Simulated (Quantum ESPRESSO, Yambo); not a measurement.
# A GW chain in Yambo: SnI2 (1T monolayer), part 2 of 2

Aim: the G0W0 gap of SnI2 (1T monolayer) on PBE, step by step.

Quantum ESPRESSO 7.5 and Yambo 5.3.0; PBE and many-body steps on it, plane waves. Known limits of the many-body steps: not at the basis limit; no spin-orbit coupling.

So far. Step 2 (Ground state): The gap is indirect, with the least direct gap 0.39 eV higher. Step 3 (Empty states on the mesh, 6×6×1 mesh, 172 bands): On this mesh the gap is 2.079 eV.

### Step 5. Screening and self-energy, 6×6×1 mesh, 172 bands, screening to 108.8 eV

Now the one-shot GW correction: screening in the RPA, then the self-energy of the levels asked for.

This step: G0W0 on PBE, plane waves, norm-conserving pseudopotentials.

gw1.in reads:

```
HF_and_locXC
gw0
dyson
ppa
em1d
rim_cut
rim_w
RandQpts= 3000000
RandGvec= 100 RL
CUTGeo= "slab z"
RandGvecW= 9 RL
EXXRLvcs= 84 Ry
VXCRLvcs= 336 Ry
Chimod= "HARTREE"
% BndsRnXp
 1 | 172 |
%
NGsBlkXp= 8 Ry
% LongDrXp
 1 | 1 | 0 |
%
% GbndRnge
 1 | 172 |
%
DysSolver= "n"
ExtendOut
PPAPntXp= 27.21138 eV
% QPkrange
 5 | 5 | 35 | 38 |
 1 | 1 | 35 | 38 |
%
```

Run with:

```console
$ OMP_NUM_THREADS=2 mpirun -n 2 yambo -F gw1.in -J gw1 -C gw1 > gw1.log
```

Log:

```text
 Yambo, version 5.3.0

 [02] CORE Variables Setup
 =========================

  [... cell, symmetries and grids as in the set-up ...]

  [02.05] Energies & Occupations
  ==============================

  [X] === General ===
  [X] Electronic Temperature                        :  0.000000  0.000000 [eV K]
  [X] Bosonic    Temperature                        :  0.000000  0.000000 [eV K]
  [X] Finite Temperature mode                       : no
  [X] El. density                                   :  0.24787E+24 [cm-3]
  [X] Fermi Level                                   : -0.821484 [eV]

  [X] === Gaps and Widths ===
  [X] Conduction Band Min                           :  2.078552 [eV]
  [X] Valence Band Max                              :  0.000000 [eV]
  [X] Filled Bands                                  :   36
  [X] Empty Bands                                   :   37  172
  [X] Direct Gap                                    :  2.441304 [eV]
  [X] Direct Gap localized at k                     :  1
  [X] Indirect Gap                                  :  2.078552 [eV]
  [X] Indirect Gap between kpts                     :   5   1
  [X] Last valence band width                       :  0.565941 [eV]
  [X] 1st conduction band width                     :  1.473940 [eV]

 [03] Transferred momenta grid and indexing
 ==========================================

 IBZ Q-points                                      :   7
 BZ  Q-points                                      :   36

 K/Q-points units:
 rlu = crystal or reduced units; cc = cartesian coordinates; iku = interal k-units

 Q [1]          [rlu]:  0.000000  0.000000  0.000000
 Q [2]          [rlu]:  0.17825E-17  0.16667       0.0000
 Q [3]          [rlu]:  0.35651E-17  0.33333       0.0000
 Q [4]          [rlu]: -0.53476E-17 -0.50000       0.0000
 Q [5]          [rlu]:  0.166667  0.166667  0.000000
 Q [6]          [rlu]:  0.166667  0.333333  0.000000
 Q [7]          [rlu]:  0.333333  0.333333  0.000000

 [04] Coloumb potential Random Integration (RIM)
 ===============================================

 Performing RIM of v_slab

  [04.01] RIM initialization
  ==========================

  * Diagonal components only detected *

  8 x (sBL volume)        :  0.028120 [a.u.]
  sBZ random points       :  3000000
  Points outside the sBZ  :  24000829
  RL volume               :  0.126541 [a.u.]
  Integrated volume       :  0.126537 [a.u.]

  [04.02] RIM integrals
  =====================

  Gamma point sphere radius             :  0.032815 [a.u.]
  Points outside the sphere             :  2398884
  [Int_sBZ(q=0) 1/q^2]*(Vol_sBZ)^(-1/3) =:  7.410369
                                 should be <:  7.795600

  Summary of Coulomb integrals for non-metallic bands |Q|[au] RIM/Bare

  Q [1] 0.100000E-4 0.950584 * Q [2] 0.139756 0.964395
  Q [5] 0.242064 1.013996 * Q [3] 0.279511 1.016847
  Q [6] 0.369759 1.015623 * Q [4] 0.419267 1.013504
  Q [7] 0.484128 1.010954
  Non-periodic chartesian directions : none
  Optical renormalization            :  30.23562 [au]
  Polarizability dimension           : length

 [05] Coloumb potential CutOffslab
 =================================

 Cut directionsZ
 Slab Cutoff:Z
 Symmetry test passed : yes

 [06] Dipoles
 ============

  [06.01] Setup: observables and procedures
  =========================================

  [WARNING] [x,Vnl] slows the Dipoles computation. To neglect it rename the ns.kb_pp file

 [07] Dynamic Dielectric Matrix (PPA)
 ====================================

 [WR./gw1//ndb.pp]---------------------------------------------------------------
  Brillouin Zone Q/K grids (IBZ/BZ)                :    7   36    7   36
  RL vectors                                       :  29571 [WF]
  Coulomb cutoff potential                         : slab z
  Electronic Temperature                           :  0.000000 [K]
  Bosonic    Temperature                           :  0.000000 [K]
  PPA    diel. fun.  energies                      : Perdew, Burke & Ernzerhof(X)+Perdew, Burke & Ernzerhof(C)
  wavefunctions                                    : Perdew, Burke & Ernzerhof(X)+Perdew, Burke & Ernzerhof(C)
  Global Gauge                                     : length
  X matrix size                                    :   735
  X band range                                     :    1  172
  X e/h energy range                               : -1.000000 -1.000000 [eV]
  X Time ordering                                  : R
  X Hxc Kernel                                     : HARTREE
  X Drude frequency                                :  0.000000  0.000000
  X poles                                          :  100.0000 [o/o]
  RL vectors in the sum                            :  29571
  [r,Vnl] included                                 : yes
  Field direction                                  :  0.707107E-5  0.707107E-5   0.00000
  BZ energy Double Grid                            : no
  BZ energy DbGd points                            : 0
  BZ Q point size factor                           : -1.000000
  X Optical Averaged directions                    : none

 [08] Local Exchange-Correlation + Non-Local Fock
 ================================================

 [VXC] Plane waves :  203955
 [EXS] Plane waves :  25577

 QP @ state[ 1 ] K range:  1  1
 QP @ state[ 1 ] b range:   35   38
 QP @ state[ 2 ] K range:   5   5
 QP @ state[ 2 ] b range:   35   38

 [xc] Functional : Perdew, Burke & Ernzerhof(X)+Perdew, Burke & Ernzerhof(C)
 [xc] LIBXC used to calculate xc functional
  PP Number of Atomic Species                      :  2
  NLCC RL compoments                               :  203955
  PP Number of Atomic Species                      :  2
  NLCC RL compoments                               :  203955

 [xc] E_xc :  -61.44279 [Ha]
      E_xc :  -122.8856 [Ry]

  Local XC kind (lXC) : Perdew, Burke & Ernzerhof(X)+Perdew, Burke & Ernzerhof(C)
  Non-Local XC kind (nlXC) : Hartree-Fock

  Corrections @ K [1] :  [eV]
 <35|nlXC|35> = -16.12649 -0.24612E-17 <35|lXC|35> = -13.35436 -0.18882E-15
 <36|nlXC|36> = -14.76074  0.98731E-17 <36|lXC|36> = -12.87520 -0.14161E-15
 <37|nlXC|37> = -6.426975  0.39592E-18 <37|lXC|37> = -9.943307 -0.94408E-16
 <38|nlXC|38> = -7.315343 -0.61185E-18 <38|lXC|38> = -11.07492  0.23602E-16

  Corrections @ K [5] :  [eV]
 <35|nlXC|35> = -15.92112  0.46068E-17 <35|lXC|35> = -13.00990 -0.56645E-15
 <36|nlXC|36> = -15.45971 -0.81696E-17 <36|lXC|36> = -13.56981 -0.70806E-16
 <37|nlXC|37> = -7.227509 -0.32359E-17 <37|lXC|37> = -10.98829 -0.18882E-15
 <38|nlXC|38> = -7.427664  0.16636E-18 <38|lXC|38> = -11.16229  0.29503E-17

 [09] Dyson equation: Newton solver
 ==================================

  [09.01] RIM-W interpolation
  ===========================

  [WARNING] RIM-W works only for 2D semiconductors with slab cutoff
  Found compatible q grid: 2D
  q_min[ 1 ]:  0.16667      0.41346E-12   0.0000     [rlu]
   0.166667  0.083333  0.000000 [iku]
  q_min[ 2 ]:  0.22525E-11  0.16667       0.0000     [rlu]
  -0.61541E-11  0.16667       0.0000     [iku]
  G-vectors :   9
  G-vectors loaded:   61
  Number of interpolated frequencies:  2

  Evaluating coefficients q = 0
  Evaluating coefficients q = 0

  [09.02] RIM-W integrals
  =======================

  8 x (sBL volume)        :  0.028120 [a.u.]
  sBZ random points       :  3000000
  Points outside the sBZ  :  24000829
  RL volume               :  0.126541 [a.u.]
  Integrated volume       :  0.126537 [a.u.]

  [09.03] RIM integrals
  =====================

  Comparison between head Wc = W - v averages: < Wc > [au] RIM-W/RIM

   < -Wc [Q = 1] > 0.221096E-1 0.208163E-4 * < -Wc [Q = 2] > 0.004735 0.004605
   < -Wc [Q = 3] > 0.982813E-3 0.969059E-3 * < -Wc [Q = 4] > 0.350072E-3 0.347194E-3
   < -Wc [Q = 5] > 0.001397 0.001374 * < -Wc [Q = 6] > 0.484140E-3 0.479422E-3
   < -Wc [Q = 7] > 0.234230E-3 0.232452E-3

  Comparison between head Wc = W - v averages: < Wc > [au] RIM-W/RIM

   < -Wc [G = 1,G`=0] > 0.221096E-1 0.208163E-4 * < -Wc [G = 2,G`=0] >-0.001219 0.000000
   < -Wc [G = 3,G`=0] >-0.001218 0.000000 * < -Wc [G = 4,G`=0] >-0.311863E-4  0.00000
   < -Wc [G = 5,G`=0] >-0.312108E-4  0.00000 * < -Wc [G = 6,G`=0] > 0.108699E-3  0.00000
   < -Wc [G = 7,G`=0] > 0.108725E-3  0.00000 * < -Wc [G = 8,G`=0] >-0.961850E-5  0.00000
   < -Wc [G = 9,G`=0] >-0.961905E-5  0.00000

 [10] G0W0 (W PPA)
 =================

 [  GW  ] Bands range     :    1  172
 [GW/PPA] G damping       :  0.100000 [eV]

 QP @ state[ 1 ] K range:  1  1
 QP @ state[ 1 ] b range:   35   38
 QP @ state[ 2 ] K range:   5   5
 QP @ state[ 2 ] b range:   35   38

  Sc/G bands                                       :    1  172
  Sc/G damping                                     :  0.100000 ev
  Sc bands terminator                              : no
  Sx RL components                                 :  25577

  QP @ state[ 1 ] K range                          :  1  1
  QP @ state[ 1 ] b range                          :   35   38
  QP @ state[ 2 ] K range                          :   5   5
  QP @ state[ 2 ] b range                          :   35   38
  GF energies kind                                 : Perdew, Burke & Ernzerhof(X)+Perdew, Burke & Ernzerhof(C)
  GF WF`s kind                                     : Perdew, Burke & Ernzerhof(X)+Perdew, Burke & Ernzerhof(C)
  Xs energies kind                                 : Perdew, Burke & Ernzerhof(X)+Perdew, Burke & Ernzerhof(C)
  Xs WF`s kind                                     : Perdew, Burke & Ernzerhof(X)+Perdew, Burke & Ernzerhof(C)

 [14] Game Over & Game summary
```

This step gave:

| Property | Result |
| --- | --- |
| G0W0 gap on the points computed | 3.358 eV |
| starting gap on the mesh | 2.079 eV |
| k of the valence top | 0.1667, 0.1667, 0 |
| k of the conduction bottom | 0, 0, 0 |
| least direct G0W0 gap on the computed points | 3.780 eV |
| Z at the valence top | 0.7793 |
| Z at the conduction bottom | 0.7952 |

The gap on the mesh goes from 2.08 eV to 3.36 eV, a correction of +1.28 eV. The start differs from the 2.05 eV found before because the two sample other k points.

Limits: finite bands, cutoff and mesh; no spin-orbit coupling. v1 is the top filled band, c1 the lowest empty one. The levels before and after the correction (eV, zero at the valence-band top of each column):

```tsv
	conduction bottom	valence top
Kohn-Sham	2.08	0.00
G0W0	3.36	0.00
```

```tsv
	level	energy (eV)
Kohn-Sham	Γ v2	-0.941
Kohn-Sham	Γ v1	-0.363
Kohn-Sham	Γ c1	2.079
Kohn-Sham	Γ c2	2.946
Kohn-Sham	(0.167 0.167 0) v2	-1.063
Kohn-Sham	(0.167 0.167 0) v1	0.000
Kohn-Sham	(0.167 0.167 0) c1	3.034
Kohn-Sham	(0.167 0.167 0) c2	3.294
G0W0	Γ v2	-1.111
G0W0	Γ v1	-0.422
G0W0	Γ c1	3.358
G0W0	Γ c2	4.382
G0W0	(0.167 0.167 0) v2	-1.293
G0W0	(0.167 0.167 0) v1	0.000
G0W0	(0.167 0.167 0) c1	4.467
G0W0	(0.167 0.167 0) c2	4.750
```

### Step 6. Where the time went

Times are wall times on the hardware named with each run, good to a factor of about two.

```tsv
step	time	memory (GiB)
ground state	81 s	1.1
empty states on the mesh	2.7 min	1.9
```

### Step 7. Summary of results

```yaml
pbe_gap: 2.05 eV, indirect
g0w0_gap_on_the_mesh: 3.36 eV
g0w0_gap_over_the_zone_rigid_shift: 3.33 eV
gw_settings: 6×6×1 mesh, 172 bands, screening to 108.8 eV, Godby-Needs plasmon pole
known_limits: not at the basis limit; no spin-orbit coupling
```

In words: G0W0 moves the gap on the mesh from 2.08 eV to 3.36 eV (+1.28 eV), with Z of 0.78 and 0.80 at the edges. The mesh misses the band edges by 0.03 eV in all; a rigid shift gives 3.33 eV for the zone. Only 2 of the mesh's irreducible points were corrected, so a valley elsewhere could overtake. The dearest step here is «screening and self-energy». Bands and cutoff are finite, so the gap is not at the basis limit. The miss can reach some tenths of an eV and take either sign; the mesh is an error of its own. In the G0W0 run levels were corrected at 2 k points alone, so a gap called «on the mesh» is the least over those, and an edge elsewhere would be missed. The many-body steps are scalar-relativistic: spin-orbit coupling is not in them.

[Paths, hosts, dates, memory and timing lines, banners, echoed tables and standing remarks are left out of the program output.]

[Logs are printed without paths, hosts, clocks, repeated set-up lines and the standing remarks that a program may print on its own settings, such as how far it seeks lower states.]

[Runs of the session that timed out or met a known fault of the program may be left out.]

[Hosts, paths, dates, database ids (printed as entryN), source tags and the programs' standing remarks are cut or masked in the printed files.]
